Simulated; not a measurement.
Entries from a set of simulations; values are calculated unless marked as measured.

```xyz
8
Lattice="2.801 2.801 0.000 -2.801 2.801 0.000 0.000 0.000 11.204" Properties=species:S:1:pos:R:3 pbc="T T T" subject="(GaP)1(GaAs)3 [001] superlattice, started as zinc blende: the cell at rest" method="DFT PBEsol, scalar-relativistic, plane waves, PAW" program="unnamed code" settings_of_one_run="cutoff 420 eV, 8×8×2 k-mesh, fixed occupations" cost="4 runs, 37 s in all on 8 threads of Arm Neoverse V2, shared host (the runs of this entry)" notes="The structure was built from a prototype and need not be the compound’s stable phase. The starting cell was built on a prototype and not taken from a measurement, so the phase need not exist." space_group_after_relaxation_within_0p01_a="P-4m2" lattice_constant_a="3.962 Å" lattice_constant_b="3.962 Å" lattice_constant_c="11.204 Å" volume_per_atom="22.0 Å³" gap_on_the_k_mesh="0.725 eV"
As    1.401    4.202    4.152
As   -1.401    4.202    7.003
As    1.401    4.202    9.853
Ga    0.000    0.000    0.075
Ga    0.000    2.801    2.726
Ga    0.000    0.000    5.576
Ga    0.000    2.801    8.429
P    -1.401    4.202    1.401
```

[Logs are printed without paths, hosts, clocks, repeated set-up lines and the standing remarks that a program may print on its own settings, such as how far it seeks lower states.]

[Hosts, paths, dates, database ids (printed as entryN), source tags and the programs' standing remarks are cut or masked in the printed files.]
